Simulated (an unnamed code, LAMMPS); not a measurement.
# Charge trapping in a frame of amorphous polythiophene (as short chains C42S10H26) from 250 K (234 atoms), part 2 of 4

Does an extra electron or hole in a frame of amorphous polythiophene (as short chains C42S10H26) from 250 K (234 atoms) stay spread out, or do the atoms trap it?

unnamed code; Kohn-Sham DFT, PBEsol, PAW (set soft_2), plane waves.

The cell: 126 C, 30 S and 78 H. The network of contacts between molecules at the start is that of the classical potential that made the cell. The Brillouin zone is sampled at Γ only, in a cell whose shortest periodic width is 15 Å.

So far. Step 2 (Single point at the start): The r.m.s. force at the start is 0.91 eV/Å. Step 3 (Relaxation): The relaxation converged after 40 steps, 8.88 eV below its start, with a largest force component of 0.031 eV/Å.

## Step 4: Single point at the relaxed geometry

The electronic structure is read at the final geometry, in a run of its own.

input.yaml

```yaml
crystal:
  lattice:
    - [14.52448, 0.0, 0.0]
    - [0.0, 14.52448, 0.0]
    - [0.0, 0.0, 14.52448]
  atoms:
    - { symbol: C, position: [0.48723, 0.62506, 0.92279] }
    - { symbol: C, position: [0.57412, 0.57464, 0.90309] }
    - { symbol: C, position: [0.63902, 0.54224, 0.96406] }
    - { symbol: C, position: [0.71409, 0.49745, 0.92143] }
    - { symbol: C, position: [0.70744, 0.49501, 0.82652] }
    - { symbol: S, position: [0.60737, 0.54977, 0.79172] }
    [... 222 atom lines left out ...]
    - { symbol: H, position: [0.94032, 0.2407, 0.87747] }
    - { symbol: H, position: [0.01168, 0.2342, 0.05487] }
    - { symbol: H, position: [0.13359, 0.29513, 0.1743] }
    - { symbol: H, position: [0.37311, 0.24837, 0.12864] }
    - { symbol: H, position: [0.3631, 0.35899, 0.07843] }
    - { symbol: H, position: [0.30809, 0.33523, 0.18582] }
kpoints:
  mp_grid: { grid: [1, 1, 1] }
hamiltonian:
  xc: pbesol
scf:
  occupations: { method: fixed }
output:
  forces: true
  stress: true
  populations: true
  dos:
    method: { smearing: { sigma: 0.1 } }
    de: 0.1
    projected: { site_lists: { C: [C], H: [H], S: [S] } }
  eigenvalues: true
  write_density: true
  write_potential: true
  volumetric_format: npy
  elf: true
```

Run with:

```bash
$ dft run input.yaml --threads 8 --pin off --max-ram 15872MiB --backend cpu --events-out ev --progress --plain --runs-dir out
```

Numbers of over 12 decimals in the logs are rounded to 6 here.

Output:

```text
[...]
Crystal: 234 atoms, lattice volume = 3064.092 Å³
Basis set: ecut = 420 eV, 60005 PW (Γ), exchange–correlation on 200×200×200 points (8 copies of the dense FFT grid, shifted against one another)
Bands: 615, of which v1, the nominal top of the filled ones, is band 381 counted from 1 (380 counted from 0)
Symmetry: 1 space group operations
[...]
k-points: 1
[...]
SCF iter   1: F=—  HF=-58829.773045 eV  |F-HF|=—  |Δ(HF+E_count)|=         —  Δρ=7.12e-3  dr2=3.01e0  ethr=1.77e-3  ⟨swp⟩=5.0  Hψ=2205  notcnv=0  defer=232
[...]
SCF iter  11: F=-58829.052398 eV  HF=-58829.052398 eV  |F-HF|=2.40e-9  |Δ(HF+E_count)|=   1.38e-7  Δρ=9.27e-7  dr2=5.09e-8  ethr=1.31e-11  ⟨swp⟩=22.0  Hψ=6142  notcnv=0
SCF 1 converged in 11 iterations: F = -58829.052398 eV  dr2 = 5.09e-8
[...]
WARN: The input density's exchange-correlation potential varies sharply where the density is thin. Do not read a vacuum level from v_tot or v_xc, or from such a field of the output density. On a cell that repeats whose density bears no net charge and no dipole along the vacuum's axis use v_es (v_loc + v_h of the components); [...]
SCF converged after 11 iterations
Free energy (F): -58829.052398 eV
[...]
Internal energy: -58829.052398 eV  (E = F + TS)
E sigma→0 (E₀):  -58829.052398 eV
Fermi energy:    2.194349 eV
[...]
--- Forces (eV/Å), atoms counted from 1 ---
  atom   1  C     -0.00423629     0.00006019    -0.00156921
  atom   2  C      0.00760584    -0.00365662    -0.00117508
  atom   3  C      0.00100823     0.00104761    -0.00233944
  atom   4  C     -0.00885734     0.00084830     0.00259162
  atom   5  C      0.00224971     0.00103226    -0.00491843
  atom   6  S     -0.00367780     0.00123681    -0.00546850
  atom   7  C      0.00328426     0.00074911    -0.00037444
  atom   8  C     -0.00187455     0.01447524    -0.00347035
  atom   9  C      0.00395949    -0.00034286    -0.00466681
  atom  10  C      0.00164668    -0.00124965    -0.00064413
  atom  11  S      0.00405021     0.00812435    -0.00037912
  atom  12  C      0.00244717     0.00068546     0.00253819
  atom  13  C     -0.00247952     0.00005014    -0.00091357
  atom  14  C      0.00291598    -0.00257675    -0.00241222
[...]
atom 233  H     -0.00696442    -0.02048750     0.01126828
  atom 234  H      0.00585837    -0.00575173    -0.01740370
  max |Σ_I F_I| component: 1.36e-4 eV/Å
--- Stress (GPa, compression-positive) ---
        0.504449      -0.017972       0.037553
       -0.017972       0.649405      -0.018157
        0.037553      -0.018157       0.658248
  P = ⅓ Tr σ = 0.6040 GPa (6.040 kbar)
--- Band table (eV) ---
[...]
--- Löwdin populations: 234 sites ---
  site symbol       q [e]
     0      C      4.4700
     1      C      4.1035
     2      C      4.1764
[...]
233      H      0.8086
  spilling = 0.011869 (of n_electrons = 762.000000)
```

Wall time 62 s (8 threads of Arm Neoverse V1, shared host); peak memory 4.6 GiB; 7.8 min of CPU time.

The program notes that the exchange-correlation potential is rough where the density is thin.

The run gave:

| Quantity | Value |
| --- | --- |
| free energy | -58829.0524 eV |
| free energy per atom | -251.4062 eV/atom |
| SCF cycles | 11 |
| pressure | 0.604 GPa |
| r.m.s. force component | 0.00387 eV/Å |
| longest force | 0.03261 eV/Å |
| Fermi energy | 2.194 eV |
| gap (highest filled to lowest empty level) | 1.255 eV |
| spilling of the projection | 0.01187 |

Löwdin charges by element and coordination (they lack the spilled electrons, 0.039 e an atom on average):

| element | coordination | atoms | mean charge (e) | spread | least | most |
| --- | --- | --- | --- | --- | --- | --- |
| C | all | 126 | -0.151 | 0.0771 | -0.481 | -0.0828 |
| C | 3 | 120 | -0.135 | 0.0278 | -0.179 | -0.0828 |
| C | 4 | 6 | -0.473 | 0.0055 | -0.481 | -0.465 |
| H | all | 78 | 0.202 | 0.0066 | 0.189 | 0.219 |
| S | all | 30 | 0.409 | 0.0172 | 0.374 | 0.440 |

States in the cell by windows of 1 eV, zero at the Fermi level; the larger projections on atomic orbitals stand beside the total:

| from (eV) | to (eV) | total | C p | S p | H s | C s |
| --- | --- | --- | --- | --- | --- | --- |
| -14 | -13 | 33.2 | 10.0 | 0.6 | 2.1 | 12.4 |
| -13 | -12 | 17.6 | 6.7 | 0.5 | 1.6 | 7.8 |
| -12 | -11 | 11.4 | 6.1 | 0.1 | 0.6 | 3.5 |
| -11 | -10 | 34.2 | 18.7 | 1.7 | 3.2 | 8.7 |
| -10 | -9 | 35.6 | 18.7 | 3.9 | 4.3 | 6.2 |
| -9 | -8 | 59.7 | 31.8 | 7.2 | 8.0 | 6.6 |
| -8 | -7 | 24.0 | 14.9 | 3.0 | 2.9 | 2.3 |
| -7 | -6 | 66.2 | 46.2 | 7.4 | 8.4 | 1.9 |
| -6 | -5 | 104.7 | 75.4 | 11.6 | 13.1 | 2.0 |
| -5 | -4 | 92.0 | 49.3 | 28.9 | 9.6 | 0.9 |
| -4 | -3 | 36.2 | 17.9 | 14.3 | 1.5 | 0.4 |
| -3 | -2 | 51.9 | 31.9 | 19.2 | 0.3 | 0.1 |
| -2 | -1 | 36.4 | 21.8 | 14.0 | 0.2 | 0.1 |
| -1 | 0 | 19.4 | 17.6 | 1.3 | 0.2 | 0.0 |
| 0 | 1 | 0.9 | 0.8 | 0.0 | 0.0 | 0.0 |
| 1 | 2 | 17.5 | 12.6 | 3.9 | 0.2 | 0.1 |
| 2 | 3 | 30.2 | 17.4 | 6.9 | 1.0 | 1.5 |
| 3 | 4 | 61.3 | 27.0 | 13.5 | 4.0 | 4.7 |
| 4 | 5 | 77.2 | 31.5 | 8.6 | 7.5 | 5.4 |

With fixed occupations the program's Fermi level is the highest filled level; weight inside the gap is the broadening of levels at its edges.

Between -19 and -14 eV lie 139 more states.

The levels nearest the highest filled one (over half full), pooled over k-points and spins:

| level less the highest filled one (eV) | occupation |
| --- | --- |
| -0.422 | 2 |
| -0.283 | 2 |
| -0.239 | 2 |
| -0.192 | 2 |
| -0.0879 | 2 |
| 0 | 2 |
| 1.26 | 0 |
| 1.30 | 0 |
| 1.46 | 0 |
| 1.52 | 0 |
| 1.66 | 0 |
| 1.70 | 0 |

ELF in the bc plane at fractional x = 0.006, with atoms of C and H and S within 0.2 Å of it. It is the smooth field of the valence electrons, not physical close to the nuclei.

Ten even steps from '0' (0.00 × 1e-1) to '9' (9.99 × 1e-1), each cell a mean:
```
751000000000000000000000011211000000003688
100001332110000000000000124542100000000012
000014676554200000000000036755543210000000
000003663366400000000000146514775310000000
000013577765200111100014678876532100000000
002467645762002332210038973476200001111000
002567776641024554310038973577300367776300
001233444310156535531015777774115999998710
012332100001578646641000111210048973698710
256766541003666777530002343100036765777400
478625885004888765310016898510002456764200
478636886105999973100003566300001456665200
135666653002798741000000000000015665676200
112322110000111000000002334676104665674100
445542100000000000000014667999602799982013
788874100000002210000036775788500499940156
556541000000000100011357664210000012101367
664200000000000000111256776310010000003566
466310000000000000000025776642222000014664
677520000000000000000014666642111000002455
122100000110000000036776677510000000000001
000000015887510000189999665200000000000111
631000038999841000069987432000111000014677
973000014787531000001210000001121000026999
```
Columns run along b (14.5 Å), rows up along c (14.5 Å). Atoms in or near the plane, at fractional coordinates: C at (0.38, 0.65), H at (0.32, 0.52), C at (0.67, 0.85), S at (0.62, 0.74), H at (0.51, 0.09), H at (0.67, 0.38), C at (0.83, 0.45), S at (0.10, 0.53), C at (0.20, 0.84), H at (0.84, 0.38), H at (0.97, 0.01), H at (0.23, 0.05).

Valence density in the bc plane at fractional x = 0.006, with atoms of C and H and S within 0.2 Å of it. It is the smooth field of the valence electrons, not physical close to the nuclei.

Ten even steps from '0' (0.0 e/Å³) to '9' (1.9 e/Å³), each cell a mean:
```
100000000000000000000000000000000000000012
000000000000000000000000001111000000000000
000000134421000000000000002565210000000000
000000259952000000000000013798510000000000
000001268631000000000000135664200000000000
000013687410000011000001453552000000000000
000014775200001232100001453442000000000000
000012221000013686200000123210000234320000
000111100000025996200000000000001453541000
002343200000136752100000000000001355531000
014535410000257420000000010000000135521000
014545410000155200000000000000000146631000
012332100000000000000000000000001379731000
001110000000000000000000000111000269620000
233210000000000000000000123463000137510000
697410000000000000000001234331000012100013
774200000000000000000013542100000000000014
752000000000000000000014774100000000000126
962000000000000000000012686210000000000147
542000000000000000000002464200000000000024
000000000000000000000134432000000000000000
000000000121000000001575321000000000000000
100000000352000000000121100000000000000022
310000000111000000000000000000000000000157
```
Columns run along b (14.5 Å), rows up along c (14.5 Å). Atoms in or near the plane, at fractional coordinates: C at (0.38, 0.65), H at (0.32, 0.52), C at (0.67, 0.85), S at (0.62, 0.74), H at (0.51, 0.09), H at (0.67, 0.38), C at (0.83, 0.45), S at (0.10, 0.53), C at (0.20, 0.84), H at (0.84, 0.38), H at (0.97, 0.01), H at (0.23, 0.05).

Filled and empty levels are parted by 1.26 eV (at Γ alone); a semilocal functional tends to put such gaps too low. It is the spacing of short capped chains, not of the long polymer. In a disordered cell it changes from sample to sample, and tail or defect levels can set it. Mean Löwdin charges: C -0.15, H +0.20, S +0.41 e (they miss 1.2 % of the electrons, so they add up to more than the cell's charge). The largest share in the top eV of filled states is C p (92 % of the projected weight), and in the lowest eV of empty states C p (75 % of the projected weight).

## Step 5: An extra electron, atoms held

The electron count changes by one with the atoms held: a vertical process, on a uniform background, with spin and a narrow Fermi–Dirac smearing. Its energy against the neutral cell hangs on the program's zero of potential.

input.yaml

```yaml
crystal:
  lattice:
    - [14.52448, 0.0, 0.0]
    - [0.0, 14.52448, 0.0]
    - [0.0, 0.0, 14.52448]
  atoms:
    [... the 234 atom lines of step 4 ...]
total_charge: -1
kpoints:
  mp_grid: { grid: [1, 1, 1] }
hamiltonian:
  xc: pbesol
scf:
  occupations: { method: fermi_dirac, width: 0.01 }
  lower_state_search: "off"
output:
  forces: true
  stress: true
  populations: true
  dos:
    method: { smearing: { sigma: 0.1 } }
    de: 0.1
    projected: { site_lists: { C: [C], H: [H], S: [S] } }
  eigenvalues: true
  write_density: true
  write_potential: true
  volumetric_format: npy
magnetization:
  spin_polarized: true
  initial_magnetization: 1
```

Output:

```text
[...]
Crystal: 234 atoms, lattice volume = 3064.092 Å³
Basis set: ecut = 420 eV, 60005 PW (Γ), exchange–correlation on 200×200×200 points (8 copies of the dense FFT grid, shifted against one another)
Bands: 616, of which v1, the nominal top of the filled ones, is band 382 counted from 1 (381 counted from 0)
Symmetry: 1 space group operations
[...]
k-points: 1
[...]
Starting moments: Σ|m| = 1 μB on 234 of 234 sites
[...]
SCF iter   1: F=—  HF=-58962.139245 eV  |F-HF|=—  |Δ(HF+E_count)|=         —  Δρ=5.17e-2 (↑5.15e-2 ↓5.17e-2)  dr2=4.68e2  dr2_m=8.99e-3  M=1.000 μB ∫|m|=1.011 μB  β_m=1.00  ethr=3.10e-3  ⟨swp⟩=6.0  Hψ=5684  notcnv=0  defer=120
[...]
spin=Collinear: Resta preconditioning applied to the charge; magnetization (m = ρ↑ − ρ↓) channel mixes plain (no charge-response kernel on spin).
SCF iter   2: F=—  HF=-58865.215852 eV  |F-HF|=—  |Δ(HF+E_count)|=         —  Δρ=3.05e-2 (↑3.05e-2 ↓3.05e-2)  dr2=1.20e2  dr2_m=5.69e-3  M=0.450 μB ∫|m|=0.569 μB  β_m=0.30  ethr=3.10e-3  ⟨swp⟩=3.0  Hψ=2219  notcnv=0  defer=449
[...]
spin=Collinear: Kerker preconditioning applied to the charge; magnetization (m = ρ↑ − ρ↓) channel mixes plain (no charge-response kernel on spin).
SCF iter   3: F=—  HF=-58847.026948 eV  |F-HF|=—  |Δ(HF+E_count)|=    1.82e1  Δρ=2.21e-2 (↑2.21e-2 ↓2.21e-2)  dr2=6.46e1  dr2_m=2.80e-3  M=0.541 μB ∫|m|=0.629 μB  β_m=0.30  ethr=3.10e-3  ⟨swp⟩=2.0  Hψ=1435  notcnv=0  defer=449
SCF iter   4: F=—  HF=-58825.200723 eV  |F-HF|=—  |Δ(HF+E_count)|=    2.18e1  Δρ=5.44e-3 (↑5.36e-3 ↓5.44e-3)  dr2=5.90e0  dr2_m=6.92e-4  M=0.689 μB ∫|m|=0.752 μB  β_m=0.30  ethr=3.10e-3  ⟨swp⟩=3.0  Hψ=1570  notcnv=0  defer=449
[...]
SCF iter   9: F=—  HF=-58825.551674 eV  |F-HF|=—  |Δ(HF+E_count)|=   7.97e-2  Δρ=5.67e-4 (↑5.63e-4 ↓5.67e-4)  dr2=1.90e-1  dr2_m=1.26e-4  M=0.713 μB ∫|m|=0.785 μB  β_m=0.30  ethr=4.58e-5  ⟨swp⟩=4.0  Hψ=1352  notcnv=0  defer=449
[...]
spin-set hold released at iteration 9 (site moments contracting): the magnetisation degrees of freedom join the quasi-Newton model from the next iteration; the mixer history was flushed
SCF iter  10: F=—  HF=-58825.559593 eV  |F-HF|=—  |Δ(HF+E_count)|=   7.92e-3  Δρ=4.36e-4 (↑4.22e-4 ↓4.36e-4)  dr2=1.59e-1  dr2_m=6.99e-5  M=0.730 μB ∫|m|=0.804 μB  β_m=0.46  ethr=2.49e-5  ⟨swp⟩=1.0  Hψ=783  notcnv=0  defer=449
[...]
SCF iter  12: F=—  HF=-58825.576141 eV  |F-HF|=—  |Δ(HF+E_count)|=   6.84e-3  Δρ=7.45e-4 (↑7.45e-4 ↓2.84e-4)  dr2=1.43e-1  dr2_m=2.01e-3  M=0.653 μB ∫|m|=0.771 μB  β_m=0.47  ethr=2.08e-5  ⟨swp⟩=2.0  Hψ=1435  notcnv=0  defer=449
[...]
SCF iter  23: F=-58825.566025 eV  HF=-58825.566025 eV  |F-HF|=5.82e-9  |Δ(HF+E_count)|=   1.76e-8  Δρ=3.59e-7 (↑3.59e-7 ↓2.63e-7)  dr2=1.02e-8  dr2_m=2.10e-9  M=0.839 μB ∫|m|=0.946 μB  β_m=0.79  ethr=1.03e-11  ⟨swp⟩=5.5  Hψ=5854  notcnv=0
SCF iter  24: F=-58825.566025 eV  HF=-58825.566025 eV  |F-HF|=3.73e-9  |Δ(HF+E_count)|=   3.51e-9  Δρ=1.88e-7 (↑1.88e-7 ↓1.40e-7)  dr2=4.83e-9  dr2_m=4.33e-10  M=0.839 μB ∫|m|=0.947 μB  ethr=1.33e-12  ⟨swp⟩=5.0  Hψ=5625  notcnv=0
SCF 1 converged in 24 iterations: F = -58825.566025 eV  dr2 = 4.83e-9
[...]
SCF converged after 24 iterations
Magnetization: 0.8388 μB (381.9194 up, 381.0806 down)
Absolute magnetization: 0.9464 μB (∫|ρ↑−ρ↓|, with the PAW one-centre terms)
[...]
Per-site moments (μB) at R_I (Å): [(6.418686161936601e-5, 0.453924), (0.000163594, 0.567729), (-9.340229838976888e-6, 0.450759), (6.352965262978648e-5, 0.450550), (5.954320055239878e-5, 0.570220), [...]
Free energy (F): -58825.566025 eV
[...]
Internal energy: -58825.549229 eV  (E = F + TS)
E sigma→0 (E₀):  -58825.557627 eV
Entropy (-TS):   -0.016796 eV (-0.072 meV/atom)
Fermi energy:    3.526435 eV
[...]
Σ components = -58825.566025   (vs F -58825.566025, Δ=0.00e0)
--- Forces (eV/Å), atoms counted from 1 ---
  atom   1  C     -0.00013915     0.00011388    -0.00524592
  atom   2  C     -0.00175164    -0.00300169     0.00547321
  atom   3  C      0.00116106     0.00315588    -0.00726604
  atom   4  C     -0.00606644    -0.00081805     0.00367551
[...]
atom 234  H      0.00222462    -0.00958714    -0.01063846
  max |Σ_I F_I| component: 1.27e-5 eV/Å
--- Stress (GPa, compression-positive) ---
        0.518359      -0.047870       0.086892
       -0.047870       0.636812       0.013619
        0.086892       0.013619       0.657655
  P = ⅓ Tr σ = 0.6043 GPa (6.043 kbar)
--- Band table (eV) ---
[...]
--- Löwdin populations: 234 sites ---
  site symbol       q [e]    m [muB]
     0      C      4.4718     0.0003
     1      C      4.1053     0.0004
     2      C      4.1786    -0.0001
[...]
233      H      0.8077     0.0003
  spilling = 0.011856 (of n_electrons = 763.000000)
```

Wall time 3.1 min (8 threads); peak memory 8.4 GiB.

An extra electron, atoms held: the energy stands 3.49 eV above that of the reference, with a moment of 0.84 μB.

The levels nearest the highest filled one (over half full), pooled over k-points and spins:

| level less the highest filled one (eV) | occupation |
| --- | --- |
| -1.41 | 1 |
| -1.32 | 1 |
| -1.31 | 1 |
| 0 | 0.554 |
| 0.0077 | 0.366 |
| 0.0317 | 0.049 |
| 0.0365 | 0.031 |
| 0.143 | 0 |

Spin density in the bc plane at fractional x = 0.006, with atoms of C and H and S within 0.2 Å of it.

Ten even steps from '0' (-0.69 × 1e-3 e/Å³) to '9' (6.80 × 1e-3 e/Å³), each cell a mean:
```
111100000000000000000000112210000000111100
111111110000000000000001125531000001110000
000000000000000000000001125730100010100000
000000000000000000000000012445300010100000
000001100000000000011111100001100000000000
000001112211000000111112320221000000000000
000000012211011110011112320331111100011100
111100000100112311100111110111111110111111
001100100000011123210001000000112440232111
001100000000000011110000000000011221111100
112101211100000000000011000000000000000000
111103421100000000000111100000000000000000
000001111000000000000111110000111352431100
110011000000000000000111110000112442541111
111221100000000000000000000000111110111100
001221100000000000000011000000001100000000
100000000000000101000139920000000000011112
101100000000000111110138821110000000111245
211000000000000011110011101110000000111246
010000000000000011111100000000000000000111
001111100000000001111101331000000000000000
001111100000000000110002652100111000000000
000000000000100000000001221100111100000100
110000000000100000000001111100111000011100
```
Columns run along b (14.5 Å), rows up along c (14.5 Å). Atoms in or near the plane, at fractional coordinates: C at (0.38, 0.65), H at (0.32, 0.52), C at (0.67, 0.85), S at (0.62, 0.74), H at (0.51, 0.09), H at (0.67, 0.38), C at (0.83, 0.45), S at (0.10, 0.53), C at (0.20, 0.84), H at (0.84, 0.38), H at (0.97, 0.01), H at (0.23, 0.05).

(Part 2 of 4 ends here.)

[Logs are printed without paths, hosts, clocks, repeated set-up lines and the standing remarks that a program may print on its own settings, such as how far it seeks lower states.]

[Hosts, paths, dates, database ids (printed as entryN), source tags and the programs' standing remarks are cut or masked in the printed files.]
